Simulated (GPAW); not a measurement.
# Work function of 1T-CdBr2 monolayer at several levels, part 2 of 2

Aim: the work function of both faces of 1T-CdBr2 monolayer, and its spread over functionals and bases. Where a layer proves gapped, the work function hangs on where the smearing puts the Fermi level, and the band edges take its place.

GPAW 26.7.0; GPAW, PAW setups; layer in a repeated cell with vacuum, relaxation of atoms and in-plane cell (the session's first sound run).

So far, upper work function (eV): step 3 (plane waves, PBE) 5.36; step 6 (self-consistent run: xc = "vdW-DF2", GPAW, PAW setups, GPAW) 5.56; step 7 (self-consistent run: xc = "RPBE") 5.26; step 8 (OptPBE vdW: xc = "optPBE-vdW", GPAW, PAW setups, GPAW) 5.48; step 9 (real-space grid: mode = "fd", PBE, GPAW) 5.21.

## Step 10: Atomic orbitals: mode = "lcao"

Atom-centred orbitals end a few angstrom from the surface, which tests how much the density's tail matters.

File run.py:

```python
import json
import numpy as np
from ase import Atoms
from gpaw import GPAW

slab = Atoms(
    ['Br', 'Cd', 'Br'],
    positions=[
        [2.02820, 1.17098, 8.00000],
        [-0.00000, -0.00000, 9.56899],
        [0.00000, 2.34196, 11.13798]],
    cell=[[4.05639, -0.0, 0.0], [-2.0282, 3.51293, 0.0], [0.0, 0.0, 19.138]],
    pbc=[True, True, False])

slab.calc = GPAW(mode='lcao', basis='dzp', h=0.18, xc='PBE', kpts={'size': (9, 9, 1), 'gamma': True},
                 occupations={'name': 'fermi-dirac', 'width': 0.05}, nbands='120%',
                 convergence={'density': 1e-05}, maxiter=200,
                 poissonsolver={'dipolelayer': 'xy'},
                 symmetry={'tolerance': 1e-3}, txt='slab.txt')
result = {}
energy = slab.get_potential_energy()
fermi = slab.calc.get_fermi_level()
v = slab.calc.get_electrostatic_potential().mean((0, 1)) - fermi
n = slab.calc.get_pseudo_density().mean((0, 1))
L = slab.cell[2, 2]
z = np.arange(len(v)) * L / len(v)
low, high = slab.positions[:, 2].min(), slab.positions[:, 2].max()
below, above = np.interp([low - 5.8, high + 5.8], z, v)
slopes = [np.interp(x, z, np.gradient(v, z)) for x in (low - 5.8, high + 5.8)]
eps = np.array([[slab.calc.get_eigenvalues(k, s) for k in range(len(slab.calc.get_ibz_k_points()))]
                for s in range(slab.calc.get_number_of_spins())]) - fermi
top, bottom = eps[eps < 0].max(), eps[eps > 0].min()
dipole = slab.get_dipole_moment()[2]
print(f'energy {energy:.4f} eV, Fermi level {fermi:.4f} eV, dipole {dipole:.5f} e A')
print(f'potential 5.8 A off the faces, from the Fermi level: lower {below:.4f} eV, upper {above:.4f} eV')
print(f'slope of the potential there: lower {slopes[0]:.5f}, upper {slopes[1]:.5f} eV/A')
print(f'nearest levels on the mesh: {top:.4f} and {bottom:.4f} eV')
print('magnetic moment', round(slab.get_magnetic_moment(), 3))
result.update(energy=energy, fermi=fermi, dipole=dipole, below=below, above=above, slopes=slopes, edges=[top, bottom],
              z=z.tolist(), v=v.tolist(), n=n.tolist(), positions=slab.positions.tolist(),
              forces=slab.get_forces(apply_constraint=False).tolist(), moments=slab.get_magnetic_moments().tolist())
json.dump(result, open('result.json', 'w'))
```

Launch:

```bash
> OMP_NUM_THREADS=1 OPENBLAS_NUM_THREADS=1 python run.py
```

Elapsed: 22 s, on 1 thread of Arm Neoverse V1, shared host; peak memory 0.28 GiB.

Numbers from this step:

- levels nearest the Fermi level on the mesh: -2.442, 0.9812 eV from the Fermi level
- upper work function: 4.821 eV
- lower work function: 4.818 eV
- upper ionisation energy: 7.263 eV

The highest filled level lies 2.44 eV under the Fermi level, so the ionisation energy from the upper face is 4.821 + 2.44 = 7.263 eV, against 7.290 eV in the base run.

## Step 11: All levels side by side

Times are for 1 thread of Arm Neoverse V1, shared host. The series side by side:

```csv
no.,run,upper ionisation energy (eV),time,memory (GiB)
1,pw,7.290,18 s,0.2
2,revPBE,7.219,18 s,0.2
3,LDA,7.481,17 s,0.19
4,vdW DF2,7.615,28 s,0.39
5,RPBE,7.230,19 s,0.2
6,optPBE vdW,7.505,27 s,0.39
7,fd,7.290,71 s,0.48
8,lcao,7.263,22 s,0.28
```

## Step 12: Side by side

Results and costs are gathered.

This step: comparison of work functions, dipole and cost (GPAW 26.7.0).

Ladder, by row:

```csv
step,code,"work function, upper (eV)","work function, lower (eV)",dipole (e Å),wall time (s),peak memory (GiB),threads
pw,GPAW,5.356,5.353,-2.86e-4,18.23,0.2,1
revPBE,GPAW,5.259,5.256,-2.86e-4,18.35,0.2,1
LDA,GPAW,5.626,5.624,-2.87e-4,17.32,0.19,1
vdW-DF2,GPAW,5.564,5.561,-2.86e-4,28.17,0.39,1
RPBE,GPAW,5.264,5.262,-2.86e-4,19.25,0.2,1
optPBE-vdW,GPAW,5.479,5.476,-2.86e-4,27.16,0.39,1
fd,GPAW,5.211,5.209,-2.12e-4,70.73,0.48,1
lcao,GPAW,4.821,4.818,-2.12e-4,22.28,0.28,1
```

## Step 13: A changed run

One more run, with changed settings.

This step: GPAW, PAW setups; slab in vacuum (GPAW 26.7.0).

run.py, as its differences from that of step 10:

```diff
@@ -3,3 +3,3 @@
 from ase import Atoms
-from gpaw import GPAW
+from gpaw import GPAW, PW
 
@@ -14,5 +14,5 @@
 
-slab.calc = GPAW(mode='lcao', basis='dzp', h=0.18, xc='PBE', kpts={'size': (9, 9, 1), 'gamma': True},
-                 occupations={'name': 'fermi-dirac', 'width': 0.05}, nbands='120%',
-                 convergence={'density': 1e-05}, maxiter=200,
+slab.calc = GPAW(mode=PW(400), xc='PBE', kpts={'size': (1, 1, 1), 'gamma': True},
+                 occupations={'name': 'fermi-dirac', 'width': 0.05}, nbands='160%',
+                 convergence={'density': 1e-05}, maxiter=75,
                  poissonsolver={'dipolelayer': 'xy'},
```

The job ended after 3.5 s (1 thread; peak memory 0.17 GiB).

The run finished. A setting was moved off its sound value on purpose, so it serves as a test and not as the result.

The fault put into the input: one k-point (kpts = [1, 1]).

The two runs compared:

```csv
quantity,this run,sound run,difference
upper work function (eV),5.4342,5.3561,0.0781
lower work function (eV),5.4313,5.3532,0.0781
upper ionisation energy (eV),6.8266,7.2896,-0.463
```

One result that differs is the upper ionisation energy, 6.83 eV against 7.29 eV.

## Step 14: What came out

```json
{"work function, both faces (Fermi level placed in the gap by the smearing)": "5.36 eV", "ionisation energy from the upper face (highest filled level on the mesh)": "7.29 eV", "electron affinity from the upper face (lowest empty Kohn-Sham level on the mesh)": "4.06 eV", "dipole along the normal": "-2.9e-4 e Å"}
```

**Reading.** With plane waves and PBE the ionisation energy from the upper face is 7.29 eV and the Kohn-Sham electron affinity 4.06 eV. The levels nearest the Fermi level on the mesh lie 3.23 eV apart, so the slab is gapped there: the smearing puts the Fermi level inside the gap, and from either face the ionisation energy is the work function plus 1.9 eV. Both are Kohn-Sham levels on the mesh, and semilocal gaps are too small, so the affinity tends to come out too large and the ionisation energy too small. Work functions of a gapped slab move with the place of the Fermi level in the gap; over the runs without a planted fault the highest filled level on the mesh lies 7.22 (revPBE) to 7.61 eV (vdW-DF2) under the upper vacuum level. The small printed dipole stands for a step of 3.6 meV from the lower to the upper face, and the probes find 2.8 meV; values this small are near the numerical noise of both. The layer's cell and atoms come from the relaxation; spin-orbit coupling and temperature are left out.

[Logs are printed without paths, hosts, clocks, repeated set-up lines and the standing remarks that a program may print on its own settings, such as how far it seeks lower states.]

[Hosts, paths, dates, database ids (printed as entryN), source tags and the programs' standing remarks are cut or masked in the printed files.]
